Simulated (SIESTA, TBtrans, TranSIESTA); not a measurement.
# Green-function transport: 11 atomic layers of GaAs(001), As-terminated, between Pd(100) leads (relaxed at zero bias, lead layers held)

Aim: how much does the transmission of 11 atomic layers of GaAs(001), As-terminated, between Pd(100) leads (relaxed at zero bias, lead layers held) hang on the level of theory, and what does each level cost? The current runs along the third cell vector; the first and last atoms are layers of the leads.

Program: SIESTA 5.4.2, TranSIESTA 5.4.2 and TBtrans 5.4.2. Level of theory: PBE, numerical atomic orbitals (DZP), PseudoDojo norm-conserving files converted to PSML; other levels are named step by step, in the first sound run; inputs show where later runs differ. Results are calculated unless marked as measured.

In doubt: a PseudoDojo file used here is known to give poor structures and forces, which bears on pressures, cells, forces and phonons.

## 1. Starting point

The cell holds 37 atoms: 26 Pd, 6 As and 5 Ga. Its edges and angles: a = 3.940 Å, b = 3.940 Å, c = 41.990 Å, α = 90.0°, β = 90.0°, γ = 90.0°. Regions: left electrode layer, 8 atoms (8 Pd); scattering region, 21 atoms (10 Pd, 6 As and 5 Ga); right electrode layer, 8 atoms (8 Pd). The structure's axis is c.

## 2. Relaxing the channel

Contact distances set the coupling to the leads, so they are relaxed before any transport step; the lead layers are held so that they stay copies of the electrode cell.

The input, RELAX.fdf:

```
SystemLabel RELAX
NumberOfAtoms 37
NumberOfSpecies 3
%block ChemicalSpeciesLabel
  1 46 Pd
  2 33 As
  3 31 Ga
%endblock ChemicalSpeciesLabel
LatticeConstant 1.0 Ang
%block LatticeVectors
  3.940000 0.000000 0.000000
  0.000000 3.940000 0.000000
  0.000000 0.000000 41.990242
%endblock LatticeVectors
AtomicCoordinatesFormat Ang
%block AtomicCoordinatesAndAtomicSpecies
  0.000000 0.000000 0.985000 1
  1.970000 1.970000 0.985000 1
  1.970000 0.000000 2.955000 1
  0.000000 1.970000 2.955000 1
  0.000000 0.000000 4.925000 1
  1.970000 1.970000 4.925000 1
  1.970000 0.000000 6.895000 1
  0.000000 1.970000 6.895000 1
  0.000000 0.000000 8.865000 1
  1.970000 1.970000 8.865000 1
  1.970000 0.000000 10.835000 1
  0.000000 1.970000 10.835000 1
  0.000000 0.000000 12.622372 2
  1.970000 0.000000 14.099922 3
  1.970000 1.970000 15.577472 2
  0.000000 1.970000 17.055021 3
  0.000000 0.000000 18.532571 2
  1.970000 0.000000 20.010121 3
  1.970000 1.970000 21.487670 2
  0.000000 1.970000 22.965220 3
  0.000000 0.000000 24.442770 2
  1.970000 0.000000 25.920319 3
  1.970000 1.970000 27.397869 2
  1.970000 0.000000 29.185242 1
  0.000000 1.970000 29.185242 1
  0.000000 0.000000 31.155242 1
  1.970000 1.970000 31.155242 1
  1.970000 0.000000 33.125242 1
  0.000000 1.970000 33.125242 1
  0.000000 0.000000 35.095242 1
  1.970000 1.970000 35.095242 1
  1.970000 0.000000 37.065242 1
  0.000000 1.970000 37.065242 1
  0.000000 0.000000 39.035242 1
  1.970000 1.970000 39.035242 1
  1.970000 0.000000 41.005242 1
  0.000000 1.970000 41.005242 1
%endblock AtomicCoordinatesAndAtomicSpecies
XC.Functional GGA
XC.Authors PBE
PAO.BasisSize DZP
PAO.EnergyShift 0.01 Ry
PAO.SplitNorm 0.15
Mesh.Cutoff 250 Ry
ElectronicTemperature 800 K
Spin non-polarized
MaxSCFIterations 70
SCF.MustConverge true
SCF.DM.Tolerance 0.001
SCF.H.Tolerance 0.01 eV
SCF.Mixer.Method Pulay
SCF.Mixer.Weight 0.05
SCF.Mixer.History 10
WriteMullikenPop 1
%block kgrid.MonkhorstPack
  5 0 0 0.0
  0 5 0 0.0
  0 0 1 0.0
%endblock kgrid.MonkhorstPack
Diag.ParallelOverK true
MD.TypeOfRun Broyden
MD.Steps 16
MD.MaxForceTol 0.08 eV/Ang
MD.MaxDispl 0.15 Ang
Geometry.Must.Converge false
WriteForces true
WriteMDXmol true
%block Geometry.Constraints
  atom [1 -- 8]
  atom [30 -- 37]
%endblock Geometry.Constraints
```

The run is started by

```console
$ OMP_NUM_THREADS=1 mpirun -n 4 siesta RELAX.fdf > relax.out
```

The program printed:

```text
[set-up: chosen lines alone; mixer, timer, moment and ruler lines and repeats of a warning are left out throughout]
                           *  WELCOME TO SIESTA  *
reinit: Reading from file RELAX.fdf
reinit: System Label: RELAX
Semicore shell(s) with  8 electrons included in the valence for Pd
Semicore shell(s) with 10 electrons included in the valence for As
Semicore shell(s) with 10 electrons included in the valence for Ga
%block PAO.Basis                 # Define Basis set
# WARNING: This information might be incomplete!
Pd                    5                    # Species label, number of l-shells
 n=4   0   1                         # n, l, Nzeta
   2.568
   1.000
 n=5   0   2                         # n, l, Nzeta
   7.504      5.540
   1.000      1.000
 n=4   1   1                         # n, l, Nzeta
   2.914
   1.000
 n=5   1   1                         # n, l, Nzeta
   7.504
   1.000
 n=4   2   2                         # n, l, Nzeta
   4.908      3.224
   1.000      1.000
As                    4                    # Species label, number of l-shells
 n=4   0   2                         # n, l, Nzeta
   4.878      3.442
   1.000      1.000
 n=4   1   2                         # n, l, Nzeta
   6.330      4.543
   1.000      1.000
 n=3   2   1                         # n, l, Nzeta
   2.547
   1.000
 n=4   2   1                         # n, l, Nzeta
   6.330
   1.000
Ga                    4                    # Species label, number of l-shells
 n=4   0   2                         # n, l, Nzeta
   5.761      4.135
   1.000      1.000
 n=4   1   2                         # n, l, Nzeta
   7.969      5.866
   1.000      1.000
 n=3   2   1                         # n, l, Nzeta
   3.094
   1.000
 n=4   2   1                         # n, l, Nzeta
   7.969
   1.000
%endblock PAO.Basis
siesta: System type = bulk
initatomlists: Number of atoms, orbitals, and projectors:     37   692   666
redata: Spin configuration                          = none
redata: Mesh Cutoff                                 =   250.0000 Ry
redata: Max. number of SCF Iter                     =       70
Total number of electrons:   623.000000
siesta: k-grid: Number of k-points = 13
  [ 1 -- 8 ]
  [ 30 -- 37 ]
                        Begin Broyden opt. move =      0
Attempting to read DM from file... Failed...
InitMesh: MESH = 40 x 40 x 400 = 640000
InitMesh: Mesh cutoff (required, used) =   250.000   250.799 Ry
[...]
iscf     Eharris(eV)        E_KS(eV)     FreeEng(eV)     dDmax    Ef(eV) dHmax(eV)
   scf:    1  -122707.384401  -123299.694210  -123300.393344  1.019644 -4.753750105.645088
   scf:    2    25573.491193   -75929.760294   -75930.370828  2.220434 -1.895434**********
   scf:    3  -116990.290439  -123214.114037  -123214.793429  2.222200 -4.373244133.043896
   scf:    4  -123558.850750  -123530.770860  -123531.587691  0.164492 -4.595142 23.074887
   scf:    5  -123528.739874  -123531.076472  -123531.893515  0.023925 -4.601601 25.618433
   scf:    6  -123510.238750  -123525.173829  -123525.989352  0.017851 -4.600515 28.490323
   scf:    7  -123540.521393  -123536.617066  -123537.438914  0.032991 -4.595401 19.254946
   scf:    8  -123545.470767  -123542.586457  -123543.425520  0.043005 -4.605175  8.780389
   scf:    9  -123542.287053  -123542.890302  -123543.731619  0.020283 -4.623484  6.442938
   scf:   10  -123544.010282  -123543.908612  -123544.753687  0.029224 -4.660746  2.854288
   scf:   11  -123542.359593  -123544.009422  -123544.866689  0.053408 -4.746150  2.913783
   scf:   12  -123544.038381  -123544.325871  -123545.179158  0.016731 -4.777942  4.545444
[... 73 or more further cycles, with the geometry moves between them ...]
   scf:    5  -123540.071887  -123544.377695  -123545.199104  0.024920 -4.775643  5.521872
   scf:    6  -123545.112001  -123545.098373  -123545.918594  0.010919 -4.780155  0.366365
   scf:    7  -123545.101969  -123545.101536  -123545.921539  0.001090 -4.780819  0.239174
   scf:    8  -123545.088036  -123545.097804  -123545.917759  0.000807 -4.781337  0.453164
   scf:    9  -123545.102102  -123545.103169  -123545.923065  0.000792 -4.781960  0.166482
   scf:   10  -123545.103073  -123545.103604  -123545.923490  0.000503 -4.782342  0.121437
   scf:   11  -123545.103880  -123545.103892  -123545.923793  0.000230 -4.782493  0.037887
   scf:   12  -123545.103918  -123545.103915  -123545.923856  0.000174 -4.782451  0.031703
   scf:   13  -123545.103769  -123545.103875  -123545.924002  0.000720 -4.782261  0.015357
   scf:   14  -123545.103848  -123545.103863  -123545.924012  0.000083 -4.782233  0.013078
   scf:   15  -123545.103848  -123545.103856  -123545.924019  0.000067 -4.782221  0.011524
   scf:   16  -123545.103775  -123545.103818  -123545.924032  0.000184 -4.782143  0.005882
SCF Convergence by DM+H criterion
max |DM_out - DM_in|         :     0.0001841939
max |H_out - H_in|      (eV) :     0.0058824065
SCF cycle converged after 16 iterations
[...]
siesta: E_KS(eV) =          -123545.1038
[...]
Max    0.059873    constrained
[...]
outcoor: Relaxed atomic coordinates (Ang):
[...]
siesta: Final energy (eV):
siesta:  Band Struct. =  -18915.956825
siesta:       Kinetic =   53110.670097
siesta:       Hartree =  186761.061861
siesta:         Edftu =       0.000000
siesta:       Eso     =       0.000000
siesta:    Ext. field =       0.000000
siesta:         Exch. =  -20495.811677
siesta:         Corr. =   -1196.313747
siesta:     Bulk bias =       0.000000
siesta:   Exch.-corr. =  -21692.125424
siesta:  Ion-electron = -428718.610281
siesta:       Ion-ion =   86993.899930
siesta:       Ekinion =       0.000000
siesta: D3 dispersion =       0.000000
siesta:         Total = -123545.103818
siesta:         Fermi =      -4.782143
[...]
WARNING: BASIS_ENTHALPY and BASIS_HARRIS_ENTHALPY files are deprecated. They will be removed in future releases.
[...]
Job completed
Job completed
```

It took 11 min on 4 MPI ranks of Arm Neoverse V2, shared host; peak memory 1.6 GiB.

Relaxation path:

```csv
step,energy less that of the first step (eV)
1,0.0000
2,-0.1714
3,-0.4146
4,-0.4027
```

The atoms that moved most (Å):

```csv
atom,dx,dy,dz,length
As13,0.000,0.000,-0.138,0.138
As23,0.000,0.000,0.138,0.138
Pd12,0.000,0.000,0.103,0.103
Pd25,0.000,0.000,-0.102,0.102
Pd9,0.000,0.000,0.033,0.033
Pd27,0.000,0.000,-0.032,0.032
Pd24,0.000,0.000,0.026,0.026
Pd11,0.000,0.000,-0.025,0.025
```

Final coordinates:

```xyz
37
Lattice="3.9400 0.0000 0.0000 0.0000 3.9400 0.0000 0.0000 0.0000 41.9902" Properties=species:S:1:pos:R:3 pbc="T T T"
Pd    0.0000    0.0000    0.9850
Pd    1.9700    1.9700    0.9850
Pd    1.9700    0.0000    2.9550
Pd    0.0000    1.9700    2.9550
Pd    0.0000    0.0000    4.9250
Pd    1.9700    1.9700    4.9250
Pd    1.9700    0.0000    6.8950
Pd    0.0000    1.9700    6.8950
Pd    0.0000    0.0000    8.8981
Pd    1.9700    1.9700    8.8518
Pd    1.9700    0.0000   10.8098
Pd    0.0000    1.9700   10.9376
As    0.0000    0.0000   12.4841
Ga    1.9700    0.0000   14.1041
As    1.9700    1.9700   15.5872
Ga    0.0000    1.9700   17.0674
As    0.0000    0.0000   18.5359
Ga    1.9700    0.0000   20.0102
As    1.9700    1.9700   21.4851
Ga    0.0000    1.9700   22.9531
As    0.0000    0.0000   24.4332
Ga    1.9700    0.0000   25.9159
As    1.9700    1.9700   27.5356
Pd    1.9700    0.0000   29.2108
Pd    0.0000    1.9700   29.0828
Pd    0.0000    0.0000   31.1706
Pd    1.9700    1.9700   31.1235
Pd    1.9700    0.0000   33.1213
Pd    0.0000    1.9700   33.1359
Pd    0.0000    0.0000   35.0952
Pd    1.9700    1.9700   35.0952
Pd    1.9700    0.0000   37.0652
Pd    0.0000    1.9700   37.0652
Pd    0.0000    0.0000   39.0352
Pd    1.9700    1.9700   39.0352
Pd    1.9700    0.0000   41.0052
Pd    0.0000    1.9700   41.0052
```

Numbers from this step:

- free energy: -123545.9240 eV
- Fermi energy: -4.782 eV
- orbitals: 692
- largest force component on a free atom: 0.05987 eV/Å
- geometry steps: 5

The path lists 4 of the run's 5 geometries; the energy of the last one is missing from the table. From the first geometry to the last the energy changes by -0.429 eV.

## 3. One principal layer of the lead

This step: PBE, numerical atomic orbitals (DZP), PseudoDojo norm-conserving files converted to PSML; periodic bulk run (SIESTA 5.4.2).

System of this step: principal layer of the lead. The structure is cubic, space group Fm-3m (No. 225). Conventional cell: a = 3.940 Å, b = 3.940 Å, c = 3.940 Å, α = 90.00°, β = 90.00°, γ = 90.00°. Nearest to Pd lie 12 Pd at 2.79 Å.

The half-infinite leads enter through self-energies, which come from the Hamiltonian of one bulk principal layer. This run also gives the lead's Fermi level, to which the junction is matched.

The input, ELEC.fdf:

```
SystemLabel ELEC
NumberOfAtoms 8
NumberOfSpecies 3
%block ChemicalSpeciesLabel
  1 46 Pd
  2 33 As
  3 31 Ga
%endblock ChemicalSpeciesLabel
LatticeConstant 1.0 Ang
%block LatticeVectors
  3.940000 0.000000 0.000000
  0.000000 3.940000 0.000000
  0.000000 0.000000 7.880000
%endblock LatticeVectors
AtomicCoordinatesFormat Ang
%block AtomicCoordinatesAndAtomicSpecies
  0.000000 0.000000 0.985000 1
  1.970000 1.970000 0.985000 1
  1.970000 0.000000 2.955000 1
  0.000000 1.970000 2.955000 1
  0.000000 0.000000 4.925000 1
  1.970000 1.970000 4.925000 1
  1.970000 0.000000 6.895000 1
  0.000000 1.970000 6.895000 1
%endblock AtomicCoordinatesAndAtomicSpecies
XC.Functional GGA
XC.Authors PBE
PAO.BasisSize DZP
PAO.EnergyShift 0.01 Ry
PAO.SplitNorm 0.15
Mesh.Cutoff 300 Ry
ElectronicTemperature 300 K
Spin non-polarized
MaxSCFIterations 200
SCF.MustConverge true
SCF.DM.Tolerance 0.0001
SCF.H.Tolerance 0.001 eV
SCF.Mixer.Method Pulay
SCF.Mixer.Weight 0.05
SCF.Mixer.History 10
WriteMullikenPop 1
%block kgrid.MonkhorstPack
  8 0 0 0.0
  0 8 0 0.0
  0 0 12 0.0
%endblock kgrid.MonkhorstPack
Diag.ParallelOverK true
TS.HS.Save true
TS.DE.Save true
```

The run is started by

```console
$ OMP_NUM_THREADS=1 mpirun -n 4 siesta ELEC.fdf > dzp.lead.out
```

The program printed:

```text
[set-up: chosen lines alone; mixer, timer, moment and ruler lines and repeats of a warning are left out throughout]
                           *  WELCOME TO SIESTA  *
reinit: Reading from file ELEC.fdf
reinit: System Label: ELEC
Semicore shell(s) with  8 electrons included in the valence for Pd
Semicore shell(s) with 10 electrons included in the valence for As
Semicore shell(s) with 10 electrons included in the valence for Ga
%block PAO.Basis                 # Define Basis set
# WARNING: This information might be incomplete!
Pd                    5                    # Species label, number of l-shells
 n=4   0   1                         # n, l, Nzeta
   2.568
   1.000
 n=5   0   2                         # n, l, Nzeta
   7.504      5.540
   1.000      1.000
 n=4   1   1                         # n, l, Nzeta
   2.914
   1.000
 n=5   1   1                         # n, l, Nzeta
   7.504
   1.000
 n=4   2   2                         # n, l, Nzeta
   4.908      3.224
   1.000      1.000
As                    4                    # Species label, number of l-shells
 n=4   0   2                         # n, l, Nzeta
   4.878      3.442
   1.000      1.000
 n=4   1   2                         # n, l, Nzeta
   6.330      4.543
   1.000      1.000
 n=3   2   1                         # n, l, Nzeta
   2.547
   1.000
 n=4   2   1                         # n, l, Nzeta
   6.330
   1.000
Ga                    4                    # Species label, number of l-shells
 n=4   0   2                         # n, l, Nzeta
   5.761      4.135
   1.000      1.000
 n=4   1   2                         # n, l, Nzeta
   7.969      5.866
   1.000      1.000
 n=3   2   1                         # n, l, Nzeta
   3.094
   1.000
 n=4   2   1                         # n, l, Nzeta
   7.969
   1.000
%endblock PAO.Basis
siesta: System type = bulk
initatomlists: Number of atoms, orbitals, and projectors:      8   152   144
redata: Spin configuration                          = none
redata: Mesh Cutoff                                 =   300.0000 Ry
redata: Max. number of SCF Iter                     =      200
Total number of electrons:   144.000000
siesta: k-grid: Number of k-points = 424
Attempting to read DM from file... Failed...
InitMesh: MESH = 48 x 48 x 90 = 207360
InitMesh: Mesh cutoff (required, used) =   300.000   360.524 Ry
[...]
iscf     Eharris(eV)        E_KS(eV)     FreeEng(eV)     dDmax    Ef(eV) dHmax(eV)
   scf:    1   -29450.066745   -29485.292289   -29485.331885  0.466571 -4.824968  2.659064
   scf:    2   -29486.029108   -29485.668582   -29485.708199  0.018758 -4.911695  2.321378
   scf:    3   -29487.309479   -29486.851105   -29486.894308  0.125806 -5.512921  0.027051
   scf:    4   -29486.844147   -29486.848242   -29486.892102  0.005801 -5.543916  0.088212
   scf:    5   -29486.850481   -29486.850116   -29486.894755  0.006351 -5.534620  0.002425
   scf:    6   -29486.848281   -29486.849373   -29486.894194  0.002843 -5.549142  0.050518
   scf:    7   -29486.850560   -29486.850156   -29486.894755  0.002949 -5.534422  0.003205
   scf:    8   -29486.850127   -29486.850142   -29486.894756  0.000171 -5.535401  0.000379
mix: Pulay -- inversion failed, > SVD [rank/size] 4 / 7
   scf:    9   -29486.850152   -29486.850147   -29486.894757  0.000037 -5.535517  0.000171
SCF Convergence by DM+H criterion
max |DM_out - DM_in|         :     0.0000367673
max |H_out - H_in|      (eV) :     0.0001705823
SCF cycle converged after 9 iterations
[...]
siesta: E_KS(eV) =           -29486.8501
[...]
Max    0.006461    constrained
[...]
siesta: Final energy (eV):
siesta:  Band Struct. =   -4726.571936
siesta:       Kinetic =    9874.526635
siesta:       Hartree =    5747.681278
siesta:         Edftu =       0.000000
siesta:       Eso     =       0.000000
siesta:    Ext. field =       0.000000
siesta:         Exch. =   -4340.853594
siesta:         Corr. =    -261.008606
siesta:     Bulk bias =       0.000000
siesta:   Exch.-corr. =   -4601.862201
siesta:  Ion-electron =  -22291.705460
siesta:       Ion-ion =  -18215.490399
siesta:       Ekinion =       0.000000
siesta: D3 dispersion =       0.000000
siesta:         Total =  -29486.850147
siesta:         Fermi =      -5.535517
[...]
WARNING: BASIS_ENTHALPY and BASIS_HARRIS_ENTHALPY files are deprecated. They will be removed in future releases.
[...]
Mulliken Atomic Populations:
Atom #   charge [q] valence [e]  Species
     1     0.000000   18.000000  Pd
     2     0.000000   18.000000  Pd
     3     0.000000   18.000000  Pd
     4     0.000000   18.000000  Pd
     5    -0.000000   18.000000  Pd
     6    -0.000000   18.000000  Pd
     7    -0.000000   18.000000  Pd
     8    -0.000000   18.000000  Pd
--------------------
 Total    -0.000000
[...]
Job completed
Job completed
```

The job ended after 27 s (4 MPI ranks; peak memory 0.9 GiB).

This step gave:

```
free energy                                    : -29486.8948 eV
Fermi energy                                   : -5.536 eV
orbitals                                       : 152
largest coupling past the next principal layer : 0 eV
```

SIESTA lists orbital radii in bohr. The longest on the lead's atoms, 7.50 bohr, is 3.97 Å, so two such orbitals overlap up to 7.94 Å; the nearest atoms of layers two apart are 10.05 Å apart. The projectors of the pseudopotentials let the Hamiltonian reach a little farther than the overlap.

The open system couples each principal layer to its neighbours alone. The stored Hamiltonian has no element past the next layer.

(Part 1 of 4 ends here.)

[Logs are printed without paths, hosts, clocks, repeated set-up lines and the standing remarks that a program may print on its own settings, such as how far it seeks lower states.]

[Hosts, paths, dates, database ids (printed as entryN), source tags and the programs' standing remarks are cut or masked in the printed files.]

[The hand estimate by Mott's formula is printed only where it lies within 25 % of the full integral.]
